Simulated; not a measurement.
**Structural relaxation of random alloy of the zinc-blende GaP-InP line, x = 0.125 (64 atoms)**

How does random alloy of the zinc-blende GaP-InP line, x = 0.125 (64 atoms) relax, and what do bonds, charges and levels look like afterwards?

Main program and level: unnamed code; Kohn-Sham DFT, PBE, PAW (set soft_2), plane waves.

### Step 1. The structure

The cell holds 64 atoms: 28 Ga, 32 P and 4 In. Its edges and angles: a = 11.133 Å, b = 11.133 Å, c = 11.133 Å, α = 90.0°, β = 90.0°, γ = 90.0°. It derives from GaP (zinc-blende GaP-InP) and InP, repeated 2×2×2. Zinc-blende GaP-InP: 64 atoms, 4 of 32 Ga sites given to In at random, cell and internal coordinates interpolated linearly between the end members (Vegard's rule); not relaxed, displaced by a Gaussian of 0.02 Å. Lattice constants are starting values near those of PBE.

What the set-up can't give: The host structure and its lattice constant were typed by rule, without a check against the phase diagram. Only the Γ point is sampled in the main run, in a cell whose shortest periodic width is 11 Å.

### Step 2. Single point at the start

The forces at the start show how far the geometry lies from a minimum of this functional.

input.yaml reads:

```yaml
crystal:
  lattice:
    - [11.1325, 0.0, 0.0]
    - [0.0, 11.1325, 0.0]
    - [0.0, 0.0, 11.1325]
  atoms:
    - { symbol: Ga, position: [0.00292, 0.9989, 0.99905] }
    - { symbol: P, position: [0.12307, 0.12655, 0.12087] }
    - { symbol: Ga, position: [0.00313, 0.24863, 0.25057] }
    - { symbol: P, position: [0.12455, 0.37763, 0.3713] }
    - { symbol: Ga, position: [0.24942, 0.99931, 0.25204] }
    - { symbol: P, position: [0.37302, 0.12469, 0.37342] }
    - { symbol: Ga, position: [0.25008, 0.25105, 0.99802] }
    - { symbol: P, position: [0.37706, 0.37662, 0.1259] }
    - { symbol: Ga, position: [0.00162, 0.99877, 0.49978] }
    - { symbol: P, position: [0.12332, 0.12452, 0.62595] }
    - { symbol: Ga, position: [0.99876, 0.24929, 0.74877] }
    - { symbol: P, position: [0.12348, 0.37379, 0.87498] }
    - { symbol: Ga, position: [0.24799, 0.00042, 0.75298] }
    - { symbol: P, position: [0.37633, 0.12466, 0.87341] }
    - { symbol: Ga, position: [0.24866, 0.25304, 0.50009] }
    - { symbol: P, position: [0.37386, 0.37534, 0.62877] }
    - { symbol: Ga, position: [0.00022, 0.50111, 0.00054] }
    - { symbol: P, position: [0.12437, 0.62295, 0.12437] }
    - { symbol: Ga, position: [0.99962, 0.75105, 0.25151] }
    - { symbol: P, position: [0.12667, 0.87551, 0.37659] }
    - { symbol: In, position: [0.24864, 0.50225, 0.25092] }
    - { symbol: P, position: [0.37446, 0.62588, 0.37486] }
    - { symbol: Ga, position: [0.25203, 0.75273, 0.00393] }
    - { symbol: P, position: [0.37249, 0.87241, 0.12409] }
    - { symbol: Ga, position: [0.00029, 0.50157, 0.50057] }
    - { symbol: P, position: [0.12137, 0.62445, 0.62649] }
    - { symbol: Ga, position: [0.00041, 0.75137, 0.7496] }
    - { symbol: P, position: [0.12464, 0.87534, 0.87574] }
    - { symbol: In, position: [0.25036, 0.50021, 0.7488] }
    - { symbol: P, position: [0.37568, 0.62522, 0.87703] }
    - { symbol: Ga, position: [0.25215, 0.75033, 0.49933] }
    - { symbol: P, position: [0.37385, 0.87576, 0.62514] }
    - { symbol: Ga, position: [0.49938, 8.0e-05, 0.99889] }
    - { symbol: P, position: [0.62625, 0.1242, 0.1272] }
    - { symbol: Ga, position: [0.50072, 0.25107, 0.24803] }
    - { symbol: P, position: [0.6253, 0.37633, 0.37329] }
    - { symbol: Ga, position: [0.74952, 6.0e-05, 0.24753] }
    - { symbol: P, position: [0.87557, 0.12652, 0.37346] }
    - { symbol: Ga, position: [0.75063, 0.24764, 0.99993] }
    - { symbol: P, position: [0.8721, 0.37701, 0.12573] }
    - { symbol: Ga, position: [0.49996, 0.99861, 0.50229] }
    - { symbol: P, position: [0.62853, 0.12166, 0.62722] }
    - { symbol: In, position: [0.50292, 0.25061, 0.74785] }
    - { symbol: P, position: [0.62655, 0.37467, 0.87392] }
    - { symbol: Ga, position: [0.74779, 0.00099, 0.75142] }
    - { symbol: P, position: [0.87388, 0.12594, 0.87294] }
    - { symbol: In, position: [0.75144, 0.25008, 0.49966] }
    - { symbol: P, position: [0.87482, 0.37656, 0.62635] }
    - { symbol: Ga, position: [0.50095, 0.50025, 0.00014] }
    - { symbol: P, position: [0.62611, 0.62542, 0.12623] }
    - { symbol: Ga, position: [0.49944, 0.74563, 0.25187] }
    - { symbol: P, position: [0.62893, 0.87579, 0.37482] }
    - { symbol: Ga, position: [0.74975, 0.49979, 0.25003] }
    - { symbol: P, position: [0.87298, 0.62407, 0.37321] }
    - { symbol: Ga, position: [0.75045, 0.74947, 0.00089] }
    - { symbol: P, position: [0.87469, 0.87677, 0.12538] }
    - { symbol: Ga, position: [0.50394, 0.49659, 0.49884] }
    - { symbol: P, position: [0.62662, 0.62954, 0.62455] }
    - { symbol: Ga, position: [0.50008, 0.74959, 0.75239] }
    - { symbol: P, position: [0.62448, 0.87622, 0.87443] }
    - { symbol: Ga, position: [0.74771, 0.50056, 0.7509] }
    - { symbol: P, position: [0.87732, 0.6248, 0.87389] }
    - { symbol: Ga, position: [0.75101, 0.75043, 0.5005] }
    - { symbol: P, position: [0.87487, 0.87708, 0.62566] }
kpoints:
  mp_grid: { grid: [1, 1, 1] }
hamiltonian:
  xc: pbe
scf:
  occupations: { method: fermi_dirac, width: 0.025 }
output:
  forces: true
```

Launch:

```
$ dft run input.yaml --threads 4 --pin off --max-ram 8192MiB --backend cpu --events-out ev --progress --plain --runs-dir out
```

Numbers of over 12 decimals in the logs are rounded to 6 here.

Output:

```text
Engine: dft, aarch64-unknown-linux-gnu
Pseudopotentials: kind: paw
Pseudopotential: Ga, paw, valence charge 13, recommended cutoff 420 eV (normal), Ga.paw
Pseudopotential: P, paw, valence charge 5, recommended cutoff 420 eV (normal), P.paw
Pseudopotential: In, paw, valence charge 13, recommended cutoff 420 eV (normal), In.paw
[... 5 lines on functional and potentials left out ...]
Crystal: 64 atoms, lattice volume = 1379.679 Å³
Basis set: ecut = 420 eV, 27081 PW (Γ), exchange–correlation on 150×150×150 points (8 copies of the dense FFT grid, shifted against one another)
Bands: 352, of which v1, the nominal top of the filled ones, is band 288 counted from 1 (287 counted from 0)
Symmetry: 1 space group operations
Space group: P1 (ITA 1), of the structure as read, at distance tolerance 1.1e-4 Å
k-points: 1
[... 7 lines on functional and potentials left out ...]
Initial density: superposition of atomic densities (neutral atoms: chi_scale 0, normalization atom), corrected by the library's trained network
Initial wavefunctions: pseudopotential atomic-orbital guess
Functional: x = pbe(κ = 0.804, μ = 0.219515), c = pbe(β = 0.066725)
SCF iter   1: F=—  HF=-152516.506963 eV  |F-HF|=—  |Δ(HF+E_count)|=         —  Δρ=1.58e-3  dr2=2.85e-2  ethr=1.77e-3  ⟨swp⟩=8.0  Hψ=1488  notcnv=0  defer=26
preconditioner: auto → Resta (q_TF=auto, 2.359 Å⁻¹)  ε∞=4.0  [insulator: Δε(μ)=1.284 eV  Ē_g=13.754 eV  σ=0.025 eV  W_gap=1.00  n_scr=304 (ndim 8)  ℏωp=24.0 eV  f_vac=0.018  D(μ)=0.00/eV (n_scr^D=0)  ε∞_Penn≈4.0]
SCF iter   2: F=—  HF=-152516.439031 eV  |F-HF|=—  |Δ(HF+E_count)|=   6.79e-2  Δρ=6.44e-4  dr2=7.49e-3  ethr=4.95e-6  ⟨swp⟩=3.0  Hψ=761  notcnv=0  defer=44
SCF iter   3: F=—  HF=-152516.439796 eV  |F-HF|=—  |Δ(HF+E_count)|=   7.65e-4  Δρ=4.32e-4  dr2=1.44e-3  ethr=1.30e-6  ⟨swp⟩=2.0  Hψ=597  notcnv=0  defer=25
automatic band count: iteration 3 solves 333 bands in place of 352: the levels show a gap, and the empty bands left out lie too high to hold charge; the band table lists the bands solved (type scf.n_extra_bands for more)
SCF iter   4: F=—  HF=-152516.438549 eV  |F-HF|=—  |Δ(HF+E_count)|=   1.25e-3  Δρ=1.36e-4  dr2=2.02e-4  ethr=2.50e-7  ⟨swp⟩=2.0  Hψ=587  notcnv=0  defer=25
SCF iter   5: F=—  HF=-152516.438608 eV  |F-HF|=—  |Δ(HF+E_count)|=   5.86e-5  Δρ=3.60e-5  dr2=2.22e-5  ethr=3.51e-8  ⟨swp⟩=2.0  Hψ=587  notcnv=0  defer=25
SCF iter   6: F=—  HF=-152516.437809 eV  |F-HF|=—  |Δ(HF+E_count)|=   7.98e-4  Δρ=1.81e-5  dr2=3.28e-6  ethr=3.85e-9  ⟨swp⟩=2.0  Hψ=586  notcnv=0  defer=25
SCF iter   7: F=—  HF=-152516.437811 eV  |F-HF|=—  |Δ(HF+E_count)|=   1.35e-6  Δρ=6.70e-6  dr2=9.05e-7  ethr=5.70e-10  ⟨swp⟩=2.0  Hψ=587  notcnv=0  defer=25
SCF iter   8: F=—  HF=-152516.437811 eV  |F-HF|=—  |Δ(HF+E_count)|=   1.75e-7  Δρ=2.32e-6  dr2=8.14e-8  ethr=1.74e-11  ⟨swp⟩=3.0  Hψ=1300  notcnv=0
SCF iter   9: F=-152516.437811 eV  HF=-152516.437811 eV  |F-HF|=5.06e-9  |Δ(HF+E_count)|=   3.46e-9  Δρ=7.60e-7  dr2=1.18e-8  ethr=1.41e-11  ⟨swp⟩=4.0  Hψ=1201  notcnv=0
SCF 1 converged in 9 iterations: F = -152516.437811 eV  dr2 = 1.18e-8
  greatest PAW one-centre occupation: 0.994 electrons in one spin orbital (limit 2), on the Ga atom at site 56 (counted from 0), in its partial waves of l = 2
SCF converged after 9 iterations
Free energy (F): -152516.437811 eV
Harris-Foulkes:  -152516.437811 eV  (|F-HF|=5.06e-9)
Internal energy: -152516.437811 eV  (E = F + TS)
E sigma→0 (E₀):  -152516.437811 eV
Fermi energy:    7.389916 eV
--- Per-component energies (eV) ---
  E_band       = -2024.199329
  E_kinetic    = 6456.923960
  E_local      = -68035.267038  (includes V_loc(G=0)·N_el)
  E_nonlocal   = 14464.714565
  E_hartree    = 31032.915442
  E_xc         = -4751.972175
  E_vxc        = -3951.299159  (∫ρ·V_xc dr)
  E_paw        = -90559.493463  (= ΣΔE_a)
  E_vpaw       = -13025.107958  (= ΣTr[D̂ρ^β])
  E_aug_tail   = -0.003014  (compensation charges beyond the density's cutoff)
  E_ewald      = -41124.256089
  E_smearing   = -0.000000  (= −TS)
  E_closure    = 0.000000  (closes the sum)
  Σ components = -152516.437811   (vs F -152516.437811, Δ=0.00e0)
--- Forces (eV/Å), atoms counted from 1 ---
  atom   1  Ga    -0.48262903     0.17289102    -0.04064444
  atom   2  P      0.42292836    -0.16848949     0.39868997
  atom   3  Ga    -0.41309513     0.16553478    -0.25861867
  atom   4  P     -1.04492208    -1.23192598     1.54167503
  atom   5  Ga    -0.11546967     0.11228225    -0.44982697
  atom   6  P      0.30372732     0.19981730     0.27972233
  atom   7  Ga     0.14341774    -0.05720992     0.09677738
  atom   8  P      0.62237003    -0.93980859    -1.03094601
  atom   9  Ga    -0.24413435     0.18811403    -0.02673360
  atom  10  P      0.20192527     0.12426131    -0.11986790
  atom  11  Ga    -0.01385452     0.12059340     0.10629470
  atom  12  P     -0.77298875    -0.71605656     0.79219348
  atom  13  Ga     0.11977727     0.00462426    -0.21161198
  atom  14  P     -0.95401493    -0.72138745     0.98849239
[...]
atom  63  Ga     0.18450713     0.14646213    -0.10933999
  atom  64  P      0.01529057    -0.11763266     0.01208472
  max |Σ_I F_I| component: 3.17e-6 eV/Å
```

Elapsed: 19 s, on 4 threads of Arm Neoverse V1, shared host; peak memory 1.6 GiB.

The run gave:

```
free energy            : -152516.4378 eV
free energy per atom   : -2383.0693 eV/atom
SCF cycles             : 9
r.m.s. force component : 0.5114 eV/Å
longest force          : 2.577 eV/Å
Fermi energy           : 7.39 eV
```

The r.m.s. force component of 0.51 eV/Å sets the starting point.

Length of the force by element:

| element | coordination | atoms | mean length of the force (eV/Å) | spread | least | most |
| --- | --- | --- | --- | --- | --- | --- |
| Ga | all | 28 | 0.322 | 0.152 | 0.161 | 0.730 |
| In | all | 4 | 0.434 | 0.209 | 0.149 | 0.702 |
| P | all | 32 | 0.963 | 0.708 | 0.119 | 2.58 |

### Step 3. Cell and atoms relaxed

The cell is relaxed with the atoms, since the starting lattice needn't suit this functional.

input.yaml, as its differences from that of step 2:

```diff
@@ -15 +15,5 @@
   forces: true
+relax:
+  f_tol: 0.04
+  max_steps: 150
+  cell: {}
```

Output:

```text
[...]
Crystal: 64 atoms, lattice volume = 1379.679 Å³
Basis set: ecut = 420 eV, 27081 PW (Γ), exchange–correlation on 150×150×150 points (8 copies of the dense FFT grid, shifted against one another)
Bands: 352, of which v1, the nominal top of the filled ones, is band 288 counted from 1 (287 counted from 0)
Symmetry: 1 space group operations
[...]
k-points: 1
[...]
SCF iter   1: F=—  HF=-152516.506964 eV  |F-HF|=—  |Δ(HF+E_count)|=         —  Δρ=1.58e-3  dr2=2.85e-2  ethr=1.77e-3  ⟨swp⟩=8.0  Hψ=1488  notcnv=0  defer=26
[...]
SCF iter   8: F=-152516.437811 eV  HF=-152516.437811 eV  |F-HF|=8.96e-8  |Δ(HF+E_count)|=   1.73e-7  Δρ=2.28e-6  dr2=8.13e-8  ethr=1.74e-11  ⟨swp⟩=3.0  Hψ=1316  notcnv=0
SCF 1 converged in 8 iterations: F = -152516.437811 eV  dr2 = 8.13e-8
[...]
relax step   1: F+E_penalty+E_count = -152516.43781089 eV  Δ(F+E_penalty+E_count) = +0.000e0 eV  max|allowed force component| = 2.549e0 eV/Å  Δτ_max = 0.0000 Å  P = +0.756 GPa  Ω = 1379.679 Å³  (8 SCF iters, dr2 threshold 1.00e-7 eV, accepted)
[...]
relax step   2: F+E_penalty+E_count = -152518.32007399 eV  Δ(F+E_penalty+E_count) = -1.882e0 eV  max|allowed force component| = 2.228e-1 eV/Å  Δτ_max = 0.1940 Å  P = -0.381 GPa  Ω = 1389.394 Å³  energy of the carried Pulay correction = -2.179e-3 eV  (7 SCF iters, dr2 threshold 6.40e-6 eV, accepted)
[...]
relax step   3: F+E_penalty+E_count = -152518.39154935 eV  Δ(F+E_penalty+E_count) = -7.148e-2 eV  max|allowed force component| = 5.331e-2 eV/Å  Δτ_max = 0.0365 Å  P = +0.102 GPa  Ω = 1380.452 Å³  energy of the carried Pulay correction = -1.740e-4 eV  (6 SCF iters, dr2 threshold 3.10e-6 eV, accepted)
[...]
relax step   4: F+E_penalty+E_count = -152518.39527858 eV  Δ(F+E_penalty+E_count) = -3.729e-3 eV  max|allowed force component| = 4.154e-3 eV/Å  Δτ_max = 0.0071 Å  P = +0.002 GPa  Ω = 1382.187 Å³  energy of the carried Pulay correction = -5.639e-4 eV  (6 SCF iters, dr2 threshold 1.78e-7 eV, accepted)
[...]
relax step   5: F+E_penalty+E_count = -152518.39527544 eV  Δ(F+E_penalty+E_count) = +3.138e-6 eV  max|allowed force component| = 4.158e-3 eV/Å  Δτ_max = 0.0000 Å  P = +0.003 GPa  Ω = 1382.187 Å³  stress off target by 4.01e-3 GPa  SCF on the basis re-selected at this cell (its energy is not comparable with the rows above)  (6 SCF iters)
basis re-selected at this cell: Δ(F+E_penalty+E_count) = +3.138e-6 eV, ΔP = +0.000 GPa vs the last step (what re-selecting the basis moved, of the pressure what is left beyond the Pulay correction that the steps carried, after the strain that the cell walked since its last selection, [...]
SCF converged after 6 iterations
Free energy (F): -152518.395275 eV
[...]
Internal energy: -152518.395275 eV  (E = F + TS)
E sigma→0 (E₀):  -152518.395275 eV
Fermi energy:    7.349911 eV
[...]
--- Forces (eV/Å), atoms counted from 1 ---
  atom   1  Ga     0.00138894     0.00113252     0.00073034
  atom   2  P     -0.00051595    -0.00151600     0.00139418
  atom   3  Ga     0.00086405     0.00000497     0.00026625
  atom   4  P     -0.00081069     0.00004370    -0.00089393
  atom   5  Ga     0.00094112     0.00074855    -0.00175311
  atom   6  P     -0.00034363    -0.00305856    -0.00062757
  atom   7  Ga    -0.00103677    -0.00036558    -0.00026886
  atom   8  P      0.00182078    -0.00090593    -0.00107376
  atom   9  Ga    -0.00036215     0.00266781     0.00033450
  atom  10  P     -0.00020401    -0.00222421    -0.00088151
  atom  11  Ga     0.00126203     0.00126775    -0.00016972
  atom  12  P     -0.00154712     0.00072113     0.00090771
  atom  13  Ga     0.00155289     0.00009845    -0.00001448
  atom  14  P     -0.00048984    -0.00269994     0.00132056
[...]
atom  63  Ga    -0.00102999    -0.00131759     0.00096362
  atom  64  P     -0.00055447     0.00029491    -0.00192363
  max |Σ_I F_I| component: 1.26e-6 eV/Å
--- Stress (GPa, compression-positive) ---
        0.003789      -0.000056       0.000496
       -0.000056       0.001649       0.000333
        0.000496       0.000333       0.002889
  P = ⅓ Tr σ = 0.0028 GPa (0.028 kbar)
--- Relaxed structure (4 steps of the walk, 4 accepted, 1 SCFs on fresh bases) ---
  F+E_penalty+E_count = -152518.39527544 eV   max|allowed force component| = 4.158e-3 eV/Å   (the final SCF, on the basis selected at the relaxed cell)
  cell:  # Å, volume = 1382.1868 Å³
    - [11.134024, 0.00173274, 0.00082859]
    - [0.00173274, 11.143040, 6.8393700543107824e-6]
    - [0.00082859, 6.8393700543107824e-6, 11.140660]
  atoms:
    - { symbol: Ga, position: [-0.000249941, 0.999985, 0.999831] }
    - { symbol: P, position: [0.124649, 0.123316, 0.126241] }
    - { symbol: Ga, position: [-0.000262289, 0.247484, 0.248634] }
    - { symbol: P, position: [0.116470, 0.368191, 0.381094] }
[...]
- { symbol: P, position: [0.875233, 0.875231, 0.624517] }
```

It took 77 s on 4 threads; peak memory 1.6 GiB; 4.8 min of CPU time.

Relaxation path:

```csv
step,energy less that of the first step (eV),largest force component (eV/Å),pressure (GPa),volume (Å³)
1,0.0000,2.5490,0.76,1379.68
2,-1.8823,0.2228,-0.38,1389.39
3,-1.9537,0.0533,0.10,1380.45
4,-1.9575,0.0042,0.00,1382.19
5*,-1.9575,0.0042,0.00,1382.19
```

Relaxation steps marked * repeat the geometry before them on a plane-wave basis chosen anew for their cell, so energy and pressure can jump there.

```csv
cell as run,before,after,change
a (Å),11.133,11.134,+0.0 %
b (Å),11.133,11.143,+0.1 %
c (Å),11.133,11.141,+0.1 %
γ (°),90.00,89.98,-0.0 %
volume (Å³/atom),21.56,21.60,+0.2 %
```

The atoms that moved most (Å, as changes of fractional coordinates times the final cell):

| atom | dx | dy | dz | length |
| --- | --- | --- | --- | --- |
| P16 | 0.015 | 0.001 | -0.210 | 0.211 |
| P4 | -0.090 | -0.105 | 0.109 | 0.176 |
| P14 | -0.099 | -0.090 | 0.095 | 0.164 |
| P26 | -0.034 | 0.110 | -0.098 | 0.151 |
| P8 | 0.046 | -0.092 | -0.104 | 0.147 |
| P38 | 0.068 | -0.112 | -0.066 | 0.147 |
| P18 | -0.067 | 0.102 | -0.069 | 0.141 |
| P44 | 0.077 | 0.085 | 0.080 | 0.140 |

The relaxation changed the energy by -30.6 meV/atom, and atoms moved by 0.08 Å r.m.s., 0.21 Å at most.

### Step 4. Structure statistics after relaxation

Bonds before and after, by the cutoffs listed below:

| pair | bonds before | bonds after | mean before (Å) | mean after (Å) | spread before (Å) | spread after (Å) |
| --- | --- | --- | --- | --- | --- | --- |
| P-Ga | 112 | 112 | 2.410 | 2.394 | 0.027 | 0.012 |
| P-In | 16 | 16 | 2.412 | 2.542 | 0.022 | 0.008 |

Density 4.09 g/cm³, 21.60 Å³ an atom.

Pair distribution functions g(r), in bins of 0.2 Å:

| r (Å) | total | P-P | P-Ga | P-In | Ga-Ga | Ga-In | In-In |
| --- | --- | --- | --- | --- | --- | --- | --- |
| 2.30 | 3.76 | 0.00 | 8.60 | 0.00 | 0.00 | 0.00 | 0.00 |
| 2.50 | 2.18 | 0.00 | 3.44 | 10.80 | 0.00 | 0.00 | 0.00 |
| 2.70 | 0.00 | 0.00 | 0.00 | 0.00 | 0.00 | 0.00 | 0.00 |
| 2.90 | 0.00 | 0.00 | 0.00 | 0.00 | 0.00 | 0.00 | 0.00 |
| 3.10 | 0.00 | 0.00 | 0.00 | 0.00 | 0.00 | 0.00 | 0.00 |
| 3.30 | 0.00 | 0.00 | 0.00 | 0.00 | 0.00 | 0.00 | 0.00 |
| 3.50 | 0.00 | 0.00 | 0.00 | 0.00 | 0.00 | 0.00 | 0.00 |
| 3.70 | 0.00 | 0.00 | 0.00 | 0.00 | 0.00 | 0.00 | 0.00 |
| 3.90 | 6.11 | 11.81 | 0.00 | 0.00 | 13.11 | 11.25 | 8.70 |
| 4.10 | 0.54 | 1.50 | 0.00 | 0.00 | 0.17 | 2.42 | 0.00 |
| 4.30 | 0.00 | 0.00 | 0.00 | 0.00 | 0.00 | 0.00 | 0.00 |
| 4.50 | 2.04 | 0.00 | 4.14 | 3.53 | 0.00 | 0.00 | 0.00 |
| 4.70 | 2.76 | 0.00 | 5.42 | 6.17 | 0.00 | 0.00 | 0.00 |
| 4.90 | 0.05 | 0.00 | 0.11 | 0.00 | 0.00 | 0.00 | 0.00 |
| 5.10 | 0.00 | 0.00 | 0.00 | 0.00 | 0.00 | 0.00 | 0.00 |
| 5.30 | 0.01 | 0.04 | 0.00 | 0.00 | 0.00 | 0.00 | 0.00 |
| 5.50 | 1.17 | 2.35 | 0.00 | 0.00 | 2.32 | 2.23 | 4.42 |
| 5.70 | 0.48 | 0.94 | 0.00 | 0.00 | 1.01 | 0.93 | 0.00 |
| 5.90 | 0.35 | 0.00 | 0.80 | 0.00 | 0.00 | 0.00 | 0.00 |
| 6.10 | 2.17 | 0.00 | 4.23 | 5.11 | 0.00 | 0.00 | 0.00 |
| 6.30 | 0.28 | 0.00 | 0.58 | 0.44 | 0.00 | 0.00 | 0.00 |
| 6.50 | 0.01 | 0.03 | 0.00 | 0.00 | 0.00 | 0.00 | 0.00 |
| 6.70 | 1.58 | 3.27 | 0.00 | 0.00 | 3.24 | 2.46 | 1.50 |
| 6.90 | 2.81 | 5.42 | 0.00 | 0.00 | 5.60 | 6.40 | 7.35 |
| 7.10 | 0.68 | 0.15 | 1.33 | 1.00 | 0.00 | 0.00 | 0.00 |
| 7.30 | 1.98 | 0.00 | 3.93 | 4.22 | 0.00 | 0.00 | 0.00 |
| 7.50 | 0.00 | 0.00 | 0.01 | 0.00 | 0.00 | 0.00 | 0.00 |
| 7.70 | 0.22 | 0.76 | 0.00 | 0.00 | 0.16 | 0.08 | 0.00 |

Bonds by pair of elements; cutoffs follow the first minimum of g(r), held within bounds set by covalent radii, and pairs that aren't listed don't count as bonded:

```
pair A-B  cutoff (Å)  bonds  mean length (Å)  spread (Å)  shortest (Å)  B about A  A about B
    P-Ga        2.83    112             2.39       0.012          2.36        3.5          4
    P-In        2.93     16             2.54       0.008          2.52        0.5          4
```

How many atoms have how many bonded neighbours:

```
element  mean   4
     Ga     4  28
     In     4   4
      P     4  32
```

Bond angles, per cent of each kind in bins of 5°:

```
angle (°)  P-Ga-P  Ga-P-Ga  Ga-P-In  P-In-P
  105–110    57.1     54.1     97.7    54.2
  110–115    42.9     43.8      2.3    45.8
  115–120     0.0      2.1      0.0     0.0
```

Bond angles (no mean is given where the spread exceeds 20°):

```
  angle  count  mean (°)  spread (°)
 P-Ga-P    168       110         1.6
Ga-P-Ga    146       110         1.6
Ga-P-In     44       107         1.2
 P-In-P     24       110         1.5
In-P-In      2       104         0.3
```

Rings of the network by King's shortest-path rule, up to 12 atoms, one path for each pair of neighbours; H, halogens, alkali and alkaline-earth atoms are left out, and the last column divides by all other atoms, bonded or not:

```
ring size (atoms)  rings  per network atom
                6    128                 2
```

With the cutoffs above, all Ga atoms have 4, all In atoms have 4 and all P atoms have 4 bonded neighbours. The P-Ga-P angle averages 110° with a spread of 1.6°. All rings counted have 6 atoms.

(Continued in part 2 of 3.)

[Logs are printed without paths, hosts, clocks, repeated set-up lines and the standing remarks that a program may print on its own settings, such as how far it seeks lower states.]

[Hosts, paths, dates, database ids (printed as entryN), source tags and the programs' standing remarks are cut or masked in the printed files.]
